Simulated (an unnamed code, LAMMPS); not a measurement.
# How settings change the result for liquid acetonitrile at 298 K (186 atoms), part 2 of 4

One fixed geometry of liquid acetonitrile at 298 K (186 atoms) is solved on a ladder of settings. A setting counts as converged where the r.m.s. difference of forces stays under 1 % of the r.m.s. force.

unnamed code; Kohn-Sham DFT, PBE+D3(BJ), PAW (set soft_2), plane waves.

The cell: 62 C, 31 N and 93 H. The network of contacts between molecules at the start is that of the classical potential that made the cell. The Brillouin zone is sampled at Γ only, in a cell whose shortest periodic width is 14 Å.

So far. Step 3 (Plane-wave single point): The r.m.s. force component of 0.98 eV/Å and the pressure of 0.19 GPa set the scale for the differences below.

### 4. Charge +1 (smearing 0.025 eV, spin polarised)

One electron is taken out with the atoms held, which probes the frontier levels; spin is allowed. Besides, the occupations change to fermi-dirac smearing of 0.025 eV.

The input, input.yaml:

```yaml
crystal:
  lattice:
    - [13.92888, 0.0, 0.0]
    - [0.0, 13.92888, 0.0]
    - [0.0, 0.0, 13.92888]
  atoms:
    [... the 186 atom lines of step 3 ...]
total_charge: 1
kpoints:
  mp_grid: { grid: [1, 1, 1] }
hamiltonian:
  xc: pbe
  dispersion: d3bj
scf:
  occupations: { method: fermi_dirac, width: 0.025 }
  lower_state_search: "off"
output:
  forces: true
  stress: true
  populations: true
  dos:
    method: { smearing: { sigma: 0.08 } }
    de: 0.1
    projected: { site_lists: { C: [C], H: [H], "N": ["N"] } }
  eigenvalues: true
  write_density: true
  write_potential: true
  volumetric_format: npy
magnetization:
  spin_polarized: true
```

Run with:

```bash
dft run input.yaml --threads 4 --pin off --max-ram 8192MiB --backend cpu --events-out ev --progress --plain --runs-dir out
```

Numbers of over 12 decimals in the logs are rounded to 6 here.

Log:

```text
[...]
Crystal: 186 atoms, lattice volume = 2702.394 Å³
Basis set: ecut = 420 eV, 52635 PW (Γ), exchange–correlation on 192×192×192 points (8 copies of the dense FFT grid, shifted against one another)
Bands: 434, of which v1, the nominal top of the filled ones, is band 248 counted from 1 (247 counted from 0)
Symmetry: 1 space group operations
[...]
k-points: 1
[...]
SCF iter   1: F=—  HF=-29046.436035 eV  |F-HF|=—  |Δ(HF+E_count)|=         —  Δρ=5.25e-2 (↑5.25e-2 ↓5.25e-2)  dr2=3.04e2  dr2_m=0.00e0  M=0.000 μB ∫|m|=0.000 μB  β_m=0.30  ethr=3.10e-3  ⟨swp⟩=6.0  Hψ=1984  notcnv=0  defer=7
[...]
spin=Collinear: Resta preconditioning applied to the charge; magnetization (m = ρ↑ − ρ↓) channel mixes plain (no charge-response kernel on spin).
SCF iter   2: F=—  HF=-28973.008216 eV  |F-HF|=—  |Δ(HF+E_count)|=    7.34e1  Δρ=3.22e-2 (↑3.22e-2 ↓3.22e-2)  dr2=1.03e2  dr2_m=0.00e0  M=0.000 μB ∫|m|=0.000 μB  β_m=0.49  ethr=3.10e-3  ⟨swp⟩=3.0  Hψ=760  notcnv=0  defer=177
SCF iter   3: F=—  HF=-28938.845154 eV  |F-HF|=—  |Δ(HF+E_count)|=    3.42e1  Δρ=1.01e-2 (↑1.01e-2 ↓1.01e-2)  dr2=1.52e1  dr2_m=0.00e0  M=0.000 μB ∫|m|=0.000 μB  β_m=0.48  ethr=3.10e-3  ⟨swp⟩=4.0  Hψ=1112  notcnv=0  defer=182
[...]
SCF iter  50: F=-28935.621214 eV  HF=-28935.621215 eV  |F-HF|=1.96e-8  |Δ(HF+E_count)|=   1.42e-9  Δρ=4.88e-7 (↑1.73e-7 ↓4.88e-7)  dr2=2.25e-8  dr2_m=1.68e-9  M=0.644 μB ∫|m|=0.672 μB  β_m=0.25  ethr=1.12e-12  ⟨swp⟩=5.0  Hψ=3456  notcnv=0
SCF iter  51: F=-28935.621215 eV  HF=-28935.621215 eV  |F-HF|=2.18e-9  |Δ(HF+E_count)|=  5.97e-10  Δρ=1.68e-7 (↑1.43e-7 ↓1.68e-7)  dr2=2.70e-9  dr2_m=3.62e-10  M=0.644 μB ∫|m|=0.672 μB  ethr=1.12e-12  ⟨swp⟩=4.5  Hψ=3316  notcnv=0
SCF 1 converged in 51 iterations: F = -28935.621215 eV  dr2 = 2.70e-9
[...]
SCF converged after 51 iterations
Magnetization: 0.6437 μB (247.8219 up, 247.1781 down)
Absolute magnetization: 0.6718 μB (∫|ρ↑−ρ↓|, with the PAW one-centre terms)
[...]
Per-site moments (μB) at R_I (Å): [(8.047466377777896e-5, 0.441401), (0.00163461, 0.480334), (0.00496205, 0.480334), (0.000211257, 0.441401), (2.5058970018872812e-5, 0.458382), [...]
Free energy (F): -28935.621215 eV
[...]
Internal energy: -28935.537905 eV  (E = F + TS)
E sigma→0 (E₀):  -28935.579560 eV
Entropy (-TS):   -0.083310 eV (-0.448 meV/atom)
Fermi energy:    -3.874657 eV
[...]
Σ components = -28935.621215   (vs F -28935.621215, Δ=0.00e0)
--- Forces (eV/Å), atoms counted from 1 ---
  atom   1  C      0.83262448    -0.35427836     1.16930393
  atom   2  C     -0.31045620    -1.19012205    -0.56767345
  atom   3  N      0.07504650     0.25721836    -0.07602207
  atom   4  H     -0.09429985     0.52506339    -0.77272011
[...]
atom 186  H      0.34727702    -0.62286553     0.49540221
  max |Σ_I F_I| component: 7.90e-6 eV/Å
--- Stress (GPa, compression-positive) ---
        0.376735      -0.217417      -0.526886
       -0.217416       0.612865       0.311693
       -0.526886       0.311693      -0.015850
  P = ⅓ Tr σ = 0.3246 GPa (3.246 kbar)
--- Band table (eV) ---
[...]
--- Löwdin populations: 186 sites ---
  site symbol       q [e]    m [muB]
     0      C      4.4678     0.0006
     1      C      3.7617     0.0053
     2      N      5.2095     0.0142
[...]
185      H      0.7662     0.0001
  spilling = 0.016205 (of n_electrons = 495.000000)
```

The job ended after 8 min (4 threads of Arm Neoverse N1, shared host; peak memory 5.8 GiB).

The program notes that spin was on with no starting moments.

Keys that differ from the reference: magnetization.spin_polarized = true, scf.lower_state_search = "off", scf.occupations.method = "fermi_dirac", scf.occupations.width = 0.025 and total_charge = 1.

Forces differ from the reference by 84 meV/Å r.m.s., 8.5 % of their size. It took 8 min and 51 cycles; the reference's time can't be set against it, since the two runs asked for unlike analyses. The charged cell sits on a uniform background, and 11 levels, counted over both spins, are partly filled, with a moment of 0.64 μB; smearing, self-interaction or a start without moments can each leave the charge so.

Read from the output:

- free energy: -28935.6212 eV
- free energy per atom: -155.5679 eV/atom
- SCF cycles: 51
- pressure: 0.3246 GPa
- r.m.s. force component: 0.9826 eV/Å
- longest force: 4.575 eV/Å
- Fermi energy: -3.875 eV
- levels partly filled by over 2 per cent: 11
- total moment: 0.6437 μB
- absolute moment: 0.6718 μB
- spilling of the projection: 0.01621

Length of the force by element and coordination:

| element | coordination | atoms | mean length of the force (eV/Å) | spread | least | most |
| --- | --- | --- | --- | --- | --- | --- |
| C | all | 62 | 1.94 | 1.01 | 0.424 | 4.58 |
| C | 2 | 31 | 2.14 | 1.17 | 0.611 | 4.58 |
| C | 4 | 31 | 1.74 | 0.766 | 0.424 | 3.21 |
| H | all | 93 | 0.903 | 0.479 | 0.163 | 2.86 |
| N | all | 31 | 1.71 | 1.32 | 0.143 | 4.36 |

Löwdin charges by element and coordination (they lack the spilled electrons, 0.043 e an atom on average):

| element | coordination | atoms | mean charge (e) | spread | least | most |
| --- | --- | --- | --- | --- | --- | --- |
| C | all | 62 | -0.117 | 0.362 | -0.506 | 0.272 |
| C | 2 | 31 | 0.244 | 0.0113 | 0.222 | 0.272 |
| C | 4 | 31 | -0.479 | 0.0119 | -0.506 | -0.459 |
| H | all | 93 | 0.247 | 0.0116 | 0.219 | 0.274 |
| N | all | 31 | -0.215 | 0.0126 | -0.238 | -0.183 |

Density of states as counts of states in windows of 1 eV (from the Fermi level), total and the larger projections:

| from (eV) | to (eV) | total up | total down | C p | N p | H s | N s | C s |
| --- | --- | --- | --- | --- | --- | --- | --- | --- |
| -16 | -15 | 11.5 | 10.2 | 3.0 | 2.4 | 0.3 | 8.9 | 6.7 |
| -15 | -14 | 19.5 | 20.8 | 5.5 | 4.4 | 0.6 | 16.7 | 12.5 |
| -14 | -12 | 0.0 | 0.0 | 0.0 | 0.0 | 0.0 | 0.0 | 0.0 |
| -12 | -11 | 28.2 | 28.2 | 13.5 | 0.0 | 13.1 | 1.8 | 27.1 |
| -11 | -10 | 2.8 | 2.8 | 1.3 | 0.0 | 1.3 | 0.1 | 2.8 |
| -10 | -6 | 0.0 | 0.0 | 0.0 | 0.0 | 0.0 | 0.0 | 0.0 |
| -6 | -5 | 8.9 | 8.8 | 10.5 | 0.4 | 3.1 | 0.6 | 2.9 |
| -5 | -4 | 23.4 | 23.5 | 27.5 | 0.9 | 8.7 | 1.5 | 7.4 |
| -4 | -3 | 45.2 | 44.9 | 59.0 | 4.7 | 23.4 | 0.2 | 0.4 |
| -3 | -2 | 15.5 | 15.8 | 20.9 | 1.9 | 7.8 | 0.1 | 0.1 |
| -2 | -1 | 22.3 | 21.7 | 4.6 | 26.7 | 0.6 | 11.0 | 0.4 |
| -1 | 0 | 69.5 | 68.5 | 47.8 | 72.1 | 10.9 | 5.7 | 0.3 |
| 0 | 1 | 1.1 | 2.8 | 1.5 | 1.9 | 0.4 | 0.0 | 0.0 |
| 1 | 5 | 0.0 | 0.0 | 0.0 | 0.0 | 0.0 | 0.0 | 0.0 |

The curve was stored every 0.100 eV, coarse against its broadening of 0.08 eV, so these counts are rough.

The levels nearest the highest filled one (over half full), pooled over k-points and spins:

| level less the highest filled one (eV) | occupation |
| --- | --- |
| -0.0437 | 0.95 |
| -0.0352 | 0.931 |
| -0.0237 | 0.895 |
| -0.0151 | 0.858 |
| -0.0086 | 0.823 |
| 0 | 0.767 |
| 6.21 | 0 |
| 6.22 | 0 |
| 6.51 | 0 |
| 6.52 | 0 |
| 6.57 | 0 |
| 6.58 | 0 |

Spin density in the ac plane at fractional y = 0.211, with atoms of H and C and N within 0.2 Å of it.

Values in units of 1e-3 e/Å³, 13 rows by 16 columns, each cell a mean:
```
0.0 0.0 0.0 0.0 0.0 0.0 0.0 0.0 0.0 0.0 0.0 0.0 0.0 0.3 0.4 0.0
0.0 0.0 0.0 0.0 0.0 0.0 0.0 0.0 0.0 0.0 0.0 0.0 0.0 0.1 0.0 0.0
0.0 0.0 0.0 0.0 0.0 0.0 0.0 0.0 0.0 0.0 0.1 0.3 0.0 0.0 0.0 0.0
0.0 0.0 0.0 0.0 0.0 0.0 0.0 0.0 0.0 0.0 0.6 0.3 0.0 0.0 0.0 0.0
0.4 0.3 0.1 0.0 0.0 0.0 0.0 0.0 0.0 0.0 0.1 0.0 0.0 0.0 0.0 0.0
0.1 0.2 0.1 0.0 0.0 0.0 0.1 0.0 0.0 0.0 0.0 0.0 0.0 0.0 0.0 0.0
0.0 0.0 0.0 0.0 0.0 0.1 0.5 0.3 0.0 0.0 0.0 0.0 0.0 0.0 0.0 0.0
0.0 0.0 0.0 0.1 0.1 0.1 0.1 0.1 0.0 0.0 0.1 0.1 0.0 0.0 0.0 0.0
0.0 0.1 0.0 0.0 0.1 0.0 0.0 0.0 0.0 0.0 0.2 0.6 0.0 0.0 0.1 0.0
0.3 0.6 0.1 0.0 0.0 0.0 0.0 0.0 0.0 0.0 0.2 0.2 0.0 0.1 0.4 0.0
0.2 0.4 0.1 0.0 0.0 0.0 0.0 0.0 0.0 0.0 0.0 0.0 0.1 0.0 0.0 0.0
0.0 0.0 0.0 0.0 0.1 0.0 0.0 0.0 0.0 0.0 0.0 0.6 1.1 0.1 0.0 0.0
0.0 0.0 0.0 0.0 0.0 0.0 0.0 0.0 0.0 0.0 0.0 0.6 0.5 0.2 0.0 0.0
```
Columns run along a (13.9 Å), rows up along c (13.9 Å). Atoms in or near the plane, at fractional coordinates: H at (0.25, 0.09), C at (0.97, 0.76), C at (0.03, 0.68), N at (0.08, 0.61), C at (0.86, 0.95), C at (0.79, 0.03), N at (0.74, 0.09), C at (0.26, 0.39), C at (0.35, 0.45), N at (0.42, 0.49), H at (0.20, 0.44), N at (0.68, 0.75).

Electrostatic potential energy in the ac plane at fractional y = 0.211, with atoms of H and C and N within 0.2 Å of it. With pseudopotentials it is smooth inside the atoms' cores, unlike the true potential.

Ten even steps from '0' (-47 eV) to '9' (5 eV), each cell a mean:
```
999999999999999999999999999998763127899
999999999999999999999999999999972016999
999999999999999999999999999999987778999
899999999999999999999999999999999999998
789999999999999999999999998899999999765
489999999999999999999999830159999987300
446899999999999999999999841169999987632
100689999999999999999999998899999999987
520138999999999999999999999999999999998
972018999999999999999999999999999999999
998789999999999989999999999999999999999
999999999999887202799999999999999999999
999999976887300102799999999999999999999
999999853424301688999999999999999999999
999999986001678999999999999889999999999
999999998656899999999999974127999998899
889999999999999999999999842248999865688
778889999999999999999999987899999866788
899999999999999999999999999999999999999
999999999999999999999999999999999999999
999999999889999999999999999966899999999
999999998438999999999999999500279999999
999999999889999999999999999841014899999
999999999999999999999999999996002789999
```
Columns run along a (13.9 Å; values clipped at the 3rd and 97th percentile), rows up along c (13.9 Å). Atoms in or near the plane, at fractional coordinates: H at (0.25, 0.09), C at (0.97, 0.76), C at (0.03, 0.68), N at (0.08, 0.61), C at (0.86, 0.95), C at (0.79, 0.03), N at (0.74, 0.09), C at (0.26, 0.39), C at (0.35, 0.45), N at (0.42, 0.49), H at (0.20, 0.44), N at (0.68, 0.75).

### 5. Functional LDA (no dispersion)

LDA has no gradient correction and tends to overbind. Besides, the dispersion term is dropped.

This step: Kohn-Sham DFT, LDA, PAW (set soft_2), plane waves (unnamed code).

input.yaml, the sections that differ from step 4:

```yaml
hamiltonian:
  xc: lda
scf:
  occupations: { method: fixed }
output:
  forces: true
  stress: true
  populations: true
  dos:
    method: { smearing: { sigma: 0.08 } }
    de: 0.1
    projected: { site_lists: { C: [C], H: [H], "N": ["N"] } }
  eigenvalues: true
# crystal, kpoints: as in step 4
# total_charge: removed
# magnetization: removed
```

Log:

```text
[...]
Crystal: 186 atoms, lattice volume = 2702.394 Å³
Basis set: ecut = 420 eV, 52635 PW (Γ)
Bands: 434, of which v1, the nominal top of the filled ones, is band 248 counted from 1 (247 counted from 0)
Symmetry: 1 space group operations
[...]
k-points: 1
[...]
SCF iter   1: F=—  HF=-28078.699275 eV  |F-HF|=—  |Δ(HF+E_count)|=         —  Δρ=6.75e-3  dr2=9.53e-1  ethr=1.77e-3  ⟨swp⟩=5.0  Hψ=1471  notcnv=0  defer=180
[...]
SCF iter  11: F=—  HF=-28078.381354 eV  |F-HF|=—  |Δ(HF+E_count)|=   7.11e-7  Δρ=2.16e-6  dr2=1.62e-7  ethr=2.02e-11  ⟨swp⟩=17.0  Hψ=3373  notcnv=0
SCF iter  12: F=-28078.381354 eV  HF=-28078.381354 eV  |F-HF|=1.70e-8  |Δ(HF+E_count)|=   3.60e-8  Δρ=6.13e-7  dr2=1.40e-8  ethr=2.02e-11  ⟨swp⟩=4.0  Hψ=969  notcnv=0
SCF 1 converged in 12 iterations: F = -28078.381354 eV  dr2 = 1.40e-8
[...]
SCF converged after 12 iterations
Free energy (F): -28078.381354 eV
[...]
Internal energy: -28078.381354 eV  (E = F + TS)
E sigma→0 (E₀):  -28078.381354 eV
Fermi energy:    -3.806179 eV
[...]
Σ components = -28078.381354   (vs F -28078.381354, Δ=0.00e0)
--- Forces (eV/Å), atoms counted from 1 ---
  atom   1  C      0.90435289    -0.08660974     1.73616871
  atom   2  C     -0.32908985    -1.05502663    -0.08875050
  atom   3  N     -0.00895403    -0.02898659    -0.98814024
  atom   4  H     -0.14941163     0.62102168    -0.85463181
[...]
atom 186  H      0.22715103    -0.59350457     0.40175234
  max |Σ_I F_I| component: 1.52e-4 eV/Å
--- Stress (GPa, compression-positive) ---
       -1.269147      -0.011720      -0.143038
       -0.011720      -0.354569       0.218904
       -0.143038       0.218904      -1.387913
  P = ⅓ Tr σ = -1.0039 GPa (-10.039 kbar)
--- Band table (eV) ---
[...]
--- Löwdin populations: 186 sites ---
  site symbol       q [e]
     0      C      4.5094
     1      C      3.7797
     2      N      5.2258
[...]
185      H      0.7588
  spilling = 0.014980 (of n_electrons = 496.000000)
```

Wall time 87 s (4 threads); peak memory 3.1 GiB.

Keys that differ from the reference: hamiltonian.dispersion removed and hamiltonian.xc = "lda".

Forces differ from the reference by 250 meV/Å r.m.s., 25 % of their size; the pressure by -1.2 GPa and the gap by -0.16 eV.

### 6. Functional r2SCAN+D3(BJ) (500 eV)

The meta-GGA r2SCAN uses the kinetic energy density as well as the density and its gradient. Besides, the parameters of the dispersion term change with the functional and the cutoff goes from 420 to 500 eV.

This step: Kohn-Sham DFT, r2SCAN+D3(BJ), PAW (set soft_2), plane waves (unnamed code).

Changes to input.yaml since step 5:

```diff
@@ -10,3 +10,4 @@
 hamiltonian:
-  xc: lda
+  xc: r2scan
+  dispersion: d3bj
 scf:
@@ -16,3 +17,3 @@
   stress: true
-  populations: true
+  populations: intrinsic
   dos:
```

Log:

```text
Warning: the engine holds no damping parameters fitted to this dispersion correction and functional, so the run takes those fitted to r2scan beside the three-body term, which d3bj leaves out (hamiltonian.dispersion, under Limitations)
[...]
Crystal: 186 atoms, lattice volume = 2702.394 Å³
Basis set: ecut = 500 eV, 68507 PW (Γ), exchange–correlation on 432×432×432 points (64 copies of the dense FFT grid, shifted against one another)
Bands: 434, of which v1, the nominal top of the filled ones, is band 248 counted from 1 (247 counted from 0)
Symmetry: 1 space group operations
[...]
k-points: 1
[...]
SCF iter   1: F=—  HF=-29012.356249 eV  |F-HF|=—  |Δ(HF+E_count)|=         —  Δρ=6.92e-3  dr2=1.53e0  dr2_τ=1.93e1  ethr=1.77e-3  ⟨swp⟩=5.0  Hψ=1492  notcnv=0  defer=180
[...]
SCF iter  11: F=—  HF=-29010.017703 eV  |F-HF|=—  |Δ(HF+E_count)|=   1.44e-6  Δρ=2.70e-6  dr2=2.63e-7  dr2_τ=3.24e-8  ethr=1.01e-10  ⟨swp⟩=2.0  Hψ=500  notcnv=0  defer=184
SCF iter  12: F=-29010.017703 eV  HF=-29010.017703 eV  |F-HF|=5.52e-8  |Δ(HF+E_count)|=   1.43e-7  Δρ=6.16e-7  dr2=1.45e-8  dr2_τ=1.60e-9  ethr=2.02e-11  ⟨swp⟩=14.0  Hψ=3397  notcnv=0
SCF 1 converged in 12 iterations: F = -29010.017703 eV  dr2 = 1.45e-8
[...]
SCF converged after 12 iterations
Free energy (F): -29010.017703 eV
[...]
Internal energy: -29010.017703 eV  (E = F + TS)
E sigma→0 (E₀):  -29010.017703 eV
Fermi energy:    -3.905038 eV
[...]
Σ components = -29010.017703   (vs F -29010.017703, Δ=0.00e0)
--- Forces (eV/Å), atoms counted from 1 ---
  atom   1  C      0.81904171    -0.36960277     1.01525712
  atom   2  C     -0.21490315    -0.86108771     0.48089700
  atom   3  N     -0.00949848    -0.12403852    -1.20236488
  atom   4  H     -0.08873634     0.33742769    -0.58306518
[...]
atom 186  H      0.52746482    -0.67839620     0.65564873
  max |Σ_I F_I| component: 1.32e-4 eV/Å
--- Stress (GPa, compression-positive) ---
       -1.404335      -0.105157      -0.277991
       -0.105157      -0.694454       0.275134
       -0.277991       0.275134      -1.605496
  P = ⅓ Tr σ = -1.2348 GPa (-12.348 kbar)
--- Band table (eV) ---
[...]
--- intrinsic populations: 186 sites ---
  site symbol       q [e]
     0      C      4.5578
     1      C      3.8191
     2      N      5.3073
[...]
185      H      0.7824
  spilling = -0.000000 (of n_electrons = 496.000000)
```

Run time: 3.8 min. Hardware: 4 threads; peak memory 7.4 GiB; 15 min of CPU time.

Notices of the run: dispersion damping borrowed.

Forces differ from the reference by 312 meV/Å r.m.s., 32 % of their size; the pressure by -1.4 GPa and the gap by +0.54 eV. It took 3.8 min and 12 cycles; the reference's time can't be set against it, since the two runs asked for unlike analyses.

### 7. Support functions medium

The cell is solved in localised support functions.

This step: Kohn-Sham DFT, PBE+D3(BJ), PAW (set soft_2), localised support functions (medium) (unnamed code).

input.yaml, the sections that differ from step 6:

```yaml
hamiltonian:
  xc: pbe
  dispersion: d3bj
scf:
  occupations: { method: fixed }
  eigensolver: { kind: { support_functions: { accuracy: medium } } }
  max_iter: 150
output:
  forces: true
  stress: true
  populations: true
  dos:
    method: { smearing: { sigma: 0.15 } }
    de: 0.1
    projected: { site_lists: { C: [C], H: [H], "N": ["N"] } }
  eigenvalues: true
# crystal, kpoints: as in step 6
```

Log:

```text
Warning: scf.eigensolver.kind.support_functions: disabling space-group detection — the functions' gradient is summed over unrotated k-points, so no spatial operation reduces the k-mesh or symmetrises the density; time reversal is kept, so that k and −k are solved as one point where they differ and the mesh holds both, and exact exchange and, on two spinor components, a DFT+U term hold to it where the run has them: [...]
settings of this run that can trade accuracy for cost: scf.eigensolver.kind.support_functions [...]
[...]
Crystal: 186 atoms, lattice volume = 2702.394 Å³
Basis set: ecut = 420 eV, 52635 PW (Γ), exchange–correlation on 192×192×192 points (8 copies of the dense FFT grid, shifted against one another)
Bands: 298, of which v1, the nominal top of the filled ones, is band 248 counted from 1 (247 counted from 0)
Symmetry: 1 space group operations
k-points: 1
[...]
SCF iter   1: F=—  HF=-28989.993669 eV  |F-HF|=—  |Δ(HF+E_count)|=         —  Δρ=8.74e-2  dr2=2.26e2  ethr=1.00e-1
[...]
SCF iter  13: F=—  HF=-28940.098345 eV  |F-HF|=—  |Δ(HF+E_count)|=   7.31e-4  Δρ=1.52e-5  dr2=1.13e-5  ethr=5.77e-9  κ⁻¹=2.0e-4(r=7)
SCF iter  14: F=-28940.098873 eV  HF=-28940.098874 eV  |F-HF|=1.18e-6  |Δ(HF+E_count)|=   5.29e-4  Δρ=5.38e-6  dr2=1.82e-6  ethr=2.28e-9
SCF 1 converged in 14 iterations: F = -28940.107508 eV  dr2 = 1.82e-6
[...]
output.dos: on the support functions the solved levels are converged up to 6.799 eV from the Fermi level, so that the curves end at 5.911 eV, below the run's highest bands: a larger scf.n_extra_bands or scf.max_iter (beside forces or a stress its default or more) can extend them
SCF converged after 14 iterations
Stability not checked: this state was not tested for a lower state beside it, because the mixer in use, unlike msr1, does not test its closes by its own steps (another_mixer; see scf.mixing.algorithm and scf.lower_state_search)
Free energy (F): -28940.107508 eV
[...]
Internal energy: -28940.107508 eV  (E = F + TS)
E sigma→0 (E₀):  -28940.107508 eV
Fermi energy:    -3.604349 eV
[...]
Σ components = -28940.107508   (vs F -28940.107508, Δ=0.00e0)
--- Forces (eV/Å), atoms counted from 1 ---
  atom   1  C      0.83105671    -0.35938958     1.14188886
  atom   2  C     -0.25565098    -1.08285877    -0.28110913
  atom   3  N      0.08203246     0.18948204    -0.31140860
  atom   4  H     -0.10774656     0.50424993    -0.76298579
[...]
atom 186  H      0.35793203    -0.63370992     0.50526255
  max |Σ_I F_I| component: 3.85e-3 eV/Å
--- Stress (GPa, compression-positive) ---
        0.211707      -0.215903      -0.498178
       -0.215902       0.466205       0.308615
       -0.498176       0.308615      -0.182782
  P = ⅓ Tr σ = 0.1650 GPa (1.650 kbar)
--- Band table (eV) ---
[...]
--- Löwdin populations: 186 sites ---
  site symbol       q [e]
     0      C      4.4697
     1      C      3.7759
     2      N      5.2276
[...]
185      H      0.7666
  spilling = 0.016045 (of n_electrons = 496.000000)
[...]
```

It took 5.2 min on 4 threads; peak memory 3.8 GiB; 21 min of CPU time.

The program notes that the band table was not solved further than the SCF left it and it switched symmetry off.

Keys that differ from the reference: support_functions.accuracy = "medium" and scf.max_iter = 150.

Forces differ from the reference by 7.1 meV/Å r.m.s., 0.73 % of their size, within a tolerance of 1 %; the energy by -3.9 meV/atom and the pressure by -0.029 GPa. It took 5.2 min and 14 cycles; the reference's time can't be set against it, since the two runs asked for unlike analyses.

[end of part 2 of 4]

[Logs are printed without paths, hosts, clocks, repeated set-up lines and the standing remarks that a program may print on its own settings, such as how far it seeks lower states.]

[Hosts, paths, dates, database ids (printed as entryN), source tags and the programs' standing remarks are cut or masked in the printed files.]
